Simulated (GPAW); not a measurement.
# MgCl2 monolayer, Ca on a Mg site: the scripts behind a bonding study

Short scripts, each with its output. The sheet lies in the middle of a cell with vacuum above and below.

## 1. Relax the structure

```text
cell
1.0
    11.010000000    0.000000000    0.000000000
     0.000000000   12.713252928    0.000000000
     0.000000000    0.000000000   11.950000000
Mg Cl Ca
11 24 1
Direct
0.002950673 0.999037608 0.499116031
0.166213678 0.252300132 0.496552066
0.000076683 0.500916862 0.498157960
0.164966813 0.749578569 0.500887624
0.331303705 0.000368774 0.502777912
0.498842878 0.250300341 0.503515071
0.499458505 0.750768518 0.499873520
0.666957379 0.001378355 0.500528259
0.832968650 0.250293491 0.500686279
0.668844537 0.500291281 0.499371908
0.834601330 0.749296595 0.502049385
0.164717587 0.084694759 0.611210814
0.003169504 0.165469165 0.385471195
0.999414319 0.332729154 0.616960284
0.164668681 0.416395409 0.383468019
0.168746092 0.584751681 0.615903756
0.001636432 0.665591052 0.384731564
0.998743577 0.832709176 0.613912682
0.165131325 0.915610688 0.384916043
0.501347946 0.083031545 0.613577190
0.331976098 0.169329171 0.385022272
0.333551606 0.334304294 0.615565139
0.499360127 0.414869301 0.384352564
0.501691375 0.583782608 0.616544169
0.331962947 0.668637631 0.385795698
0.335388973 0.835724251 0.618720628
0.497463222 0.914394842 0.384092944
0.829659943 0.082851625 0.616448493
0.667084641 0.167865433 0.384565141
0.667026884 0.333520553 0.613940314
0.834019189 0.416858311 0.386827588
0.832173060 0.583999558 0.615192201
0.666042046 0.666735252 0.383899580
0.667399622 0.834267128 0.613230273
0.833641022 0.917831682 0.383341087
0.332953871 0.500922853 0.501404156
```

```python
from ase.constraints import FixSymmetry
from ase.filters import FrechetCellFilter
from ase.io import read, write
from ase.optimize import BFGS
from ase.parallel import parprint
from gpaw import GPAW, PW, FermiDirac

atoms = read("start.vasp")
atoms.calc = GPAW(mode=PW(400), xc="PBE", kpts={"size": (1, 1, 1), "gamma": True},
                 occupations=FermiDirac(0.05), maxiter=160, symmetry={"tolerance": 1e-5}, txt="relax.txt")
BFGS(atoms, maxstep=0.15).run(fmax=0.05, steps=35)
parprint("cell  %.4f %.4f %.4f  %.2f %.2f %.2f" % tuple(atoms.cell.cellpar()))
parprint("volume %.3f A^3, largest force %.3f eV/A, largest stress %.2f GPa" % (atoms.get_volume(), abs(atoms.get_forces()).max(), 160.218 * abs(atoms.get_stress()[[0, 1, 5]]).max()))
atoms.set_constraint()
write("relaxed.vasp", atoms, direct=True)
```

```console
$ OMP_NUM_THREADS=1 mpirun -n 4 gpaw python run.py > gpaw.log
```

```text
      Step        Energy          fmax
BFGS:    0     -129.754939        1.460285
BFGS:    1     -129.887103        1.224028
BFGS:    2     -130.319815        0.268635
BFGS:    3     -130.341171        0.195779
BFGS:    4     -130.349055        0.178447
BFGS:    5     -130.359745        0.138706
BFGS:    6     -130.369861        0.136487
BFGS:    7     -130.375827        0.137817
BFGS:    8     -130.379289        0.114746
BFGS:    9     -130.382711        0.101026
BFGS:   10     -130.386476        0.076014
BFGS:   11     -130.388833        0.046544
cell  11.0100 12.7133 11.9500  90.00 90.00 90.00
volume 1672.676 A^3, largest force 0.045 eV/A, largest stress 0.26 GPa
```

Time: 9.3 min on 4 cores of Arm Neoverse N1 (shared host), peak memory 1.3 GiB.

## 2. Build the all-electron density and subtract free atoms

```text
cell
1.0
    11.010000000    0.000000000    0.000000000
     0.000000000   12.713252928    0.000000000
     0.000000000    0.000000000   11.950000000
Mg Cl Ca
11 24 1
Direct
0.998750027 0.000264763 0.499744357
0.164198859 0.246858921 0.499550839
0.996380707 0.500392164 0.500256866
0.164271241 0.753861088 0.501000544
0.332813370 0.000537170 0.500122055
0.502273853 0.246902961 0.500656593
0.502242566 0.753961968 0.500301463
0.667253334 0.000212238 0.499008827
0.833208873 0.250014586 0.500449234
0.670469452 0.499997155 0.499540265
0.833333531 0.750323105 0.498817855
0.165160272 0.081829818 0.615116642
0.997947288 0.165232284 0.384516816
0.000016432 0.333424234 0.615675909
0.153898588 0.410843176 0.380794923
0.153976344 0.590007850 0.619975013
0.000002827 0.667181121 0.384882684
0.997842396 0.835607071 0.615390436
0.165600271 0.918828689 0.385293230
0.500861110 0.081503690 0.615401918
0.333309256 0.166766200 0.384604201
0.332808288 0.320624742 0.619473488
0.512887450 0.410197159 0.381055522
0.513069477 0.590394573 0.619237553
0.333374518 0.680451873 0.381435448
0.333148848 0.833998579 0.616271698
0.500501364 0.919186225 0.384649917
0.833271468 0.083718313 0.614777604
0.667950207 0.165226634 0.384956712
0.666938933 0.333449637 0.616123639
0.833533736 0.415996421 0.384949799
0.833216400 0.584259808 0.615391089
0.666613513 0.667097658 0.384123774
0.668394003 0.835720556 0.614669670
0.833201668 0.916063790 0.384020164
0.333433246 0.500479853 0.500394087
```

```python
import numpy as np
from ase.io import read
from ase.units import Bohr
from gpaw import GPAW, PW, FermiDirac
from gpaw.calculator import GPAW as OldGPAW
from gpaw.mpi import serial_comm, world
from scipy.special import erfc
from scipy.spatial import cKDTree

atoms = read("cell.vasp")
atoms.calc = GPAW(mode=PW(500), xc="PBE", kpts={"size": (1, 1, 1), "gamma": True},
                 occupations=FermiDirac(0.05), maxiter=160, symmetry={"tolerance": 1e-5}, txt="scf.txt")
atoms.get_potential_energy()
rho = atoms.calc.get_all_electron_density(gridrefinement=2)
moments = atoms.get_magnetic_moments() if atoms.calc.get_number_of_spins() == 2 else np.zeros(len(atoms))
total = atoms.get_magnetic_moment() if moments.any() else 0.0
if world.rank == 0:
    free = OldGPAW(mode=PW(500), xc="PBE", txt=None, communicator=serial_comm)
    neutral = atoms.copy()
    neutral.set_initial_magnetic_moments(None)
    free.initialize(neutral)
    free.set_positions(neutral)
    drho = rho - free.get_all_electron_density(gridrefinement=2)
    # GPAW starts from confined atoms: exchange their smooth part for that of the datasets' free atoms
    h = np.stack(np.meshgrid(*[np.fft.fftfreq(n, 1 / n) for n in drho.shape], indexing="ij"), -1)
    gabs = np.linalg.norm(h @ atoms.cell.reciprocal(), axis=-1)
    tails = np.fft.fftn(free.get_pseudo_density(gridrefinement=2))
    g, form, v0 = np.linspace(0, gabs.max(), 1500), {}, 0
    for e in set(atoms.symbols):
        idx = atoms.symbols.search(e)
        d = free.setups[idx[0]].data
        r, w = d.rgd.r_g * Bohr, d.rgd.r_g**2 * d.rgd.dr_g
        j0 = np.sinc(2 * g[:, None] * r)
        smooth = sum(f * p**2 for f, p in zip(d.f_j, d.phit_jg)) + np.sqrt(4 * np.pi) * d.nct_g
        full = sum(f * p**2 for f, p in zip(d.f_j, d.phi_jg)) + np.sqrt(4 * np.pi) * d.nc_g
        phase = sum(np.exp(-2j * np.pi * h @ s) for s in atoms.get_scaled_positions()[idx])
        tails -= np.interp(gabs, g, j0 @ (smooth * w)) * phase * drho.size / atoms.get_volume()
        form[e] = j0 @ (full * w)
        v0 += 2 * np.pi / 3 * 14.3996 * (full * w * r**2).sum() * len(idx)  # V A^3
    tails *= 0.5 * erfc((gabs - 1.8) / 0.25)  # the tails differ at long wavelengths alone
    drho += np.fft.ifftn(tails).real  # crystal minus superposed spherical free atoms
    np.save("drho.npy", drho)
    dv = atoms.get_volume() / drho.size
    print("grid", drho.shape, " electrons %.3f" % (rho.sum() * dv), " moved by bonding %.3f e" % (abs(drho).sum() * dv / 2))
    pts = np.indices(drho.shape).reshape(3, -1).T / drho.shape @ atoms.cell
    shifts = (np.indices((3, 3, 3)).reshape(3, -1).T - 1) @ atoms.cell
    images = (atoms.positions[None] + shifts[:, None]).reshape(-1, 3)
    dist, idx = cKDTree(images).query(pts, k=4)
    out = drho.ravel()[dist[:, 0] > 0.5]
    print("deformation density beyond 0.5 A of the nuclei: max %.3f, min %.3f e/A^3" % (out.max(), out.min()))
    tie = dist < dist[:, :1] + 1e-4
    q = -np.bincount((idx % len(atoms))[tie], (drho.ravel()[:, None] / tie.sum(1, keepdims=True) * tie)[tie], len(atoms)) * dv
    print("atom        x       y       z   Voronoi charge  moment")
    for a, s, c, m in zip(atoms, atoms.get_scaled_positions(), q, moments):
        print("%-2s%-3d %7.4f %7.4f %7.4f %10.3f %10.2f" % (a.symbol, a.index + 1, *s, c, m))
    np.savez("free.npz", g=g, **form)
    print("mean inner potential of superposed free atoms %.3f V" % (v0 / atoms.get_volume()))
    print("total magnetic moment %.3f muB" % total)
```

```console
$ OMP_NUM_THREADS=1 mpirun -n 4 gpaw python run.py > gpaw.log
```

```text
grid (120, 140, 126)  electrons 560.000  moved by bonding 6.582 e
deformation density beyond 0.5 A of the nuclei: max 0.107, min -0.060 e/A^3
atom        x       y       z   Voronoi charge  moment
Mg1    0.9988  0.0003  0.4997      0.352       0.00
Mg2    0.1642  0.2469  0.4996      0.365       0.00
Mg3    0.9964  0.5004  0.5003      0.362       0.00
Mg4    0.1643  0.7539  0.5010      0.365       0.00
Mg5    0.3328  0.0005  0.5001      0.361       0.00
Mg6    0.5023  0.2469  0.5007      0.366       0.00
Mg7    0.5022  0.7540  0.5003      0.365       0.00
Mg8    0.6673  0.0002  0.4990      0.352       0.00
Mg9    0.8332  0.2500  0.5004      0.359       0.00
Mg10   0.6705  0.5000  0.4995      0.362       0.00
Mg11   0.8333  0.7503  0.4988      0.359       0.00
Cl12   0.1652  0.0818  0.6151     -0.177       0.00
Cl13   0.9979  0.1652  0.3845     -0.176       0.00
Cl14   0.0000  0.3334  0.6157     -0.176       0.00
Cl15   0.1539  0.4108  0.3808     -0.156       0.00
Cl16   0.1540  0.5900  0.6200     -0.156       0.00
Cl17   0.0000  0.6672  0.3849     -0.174       0.00
Cl18   0.9978  0.8356  0.6154     -0.176       0.00
Cl19   0.1656  0.9188  0.3853     -0.177       0.00
Cl20   0.5009  0.0815  0.6154     -0.177       0.00
Cl21   0.3333  0.1668  0.3846     -0.174       0.00
Cl22   0.3328  0.3206  0.6195     -0.158       0.00
Cl23   0.5129  0.4102  0.3811     -0.156       0.00
Cl24   0.5131  0.5904  0.6192     -0.158       0.00
Cl25   0.3334  0.6805  0.3814     -0.158       0.00
Cl26   0.3331  0.8340  0.6163     -0.175       0.00
Cl27   0.5005  0.9192  0.3846     -0.177       0.00
Cl28   0.8333  0.0837  0.6148     -0.180       0.00
Cl29   0.6680  0.1652  0.3850     -0.177       0.00
Cl30   0.6669  0.3334  0.6161     -0.174       0.00
Cl31   0.8335  0.4160  0.3849     -0.172       0.00
Cl32   0.8332  0.5843  0.6154     -0.174       0.00
Cl33   0.6666  0.6671  0.3841     -0.175       0.00
Cl34   0.6684  0.8357  0.6147     -0.178       0.00
Cl35   0.8332  0.9161  0.3840     -0.179       0.00
Ca36   0.3334  0.5005  0.5004      0.139       0.00
mean inner potential of superposed free atoms 5.193 V
total magnetic moment 0.000 muB
```

Time: 2.8 min.

[Outputs are excerpts: Python notices, other lines and further rows are left out; steps that failed or that the build refused (PBEsol, TPSS) are not shown.]

[Logs are printed without paths, hosts, clocks, repeated set-up lines and the standing remarks that a program may print on its own settings, such as how far it seeks lower states.]
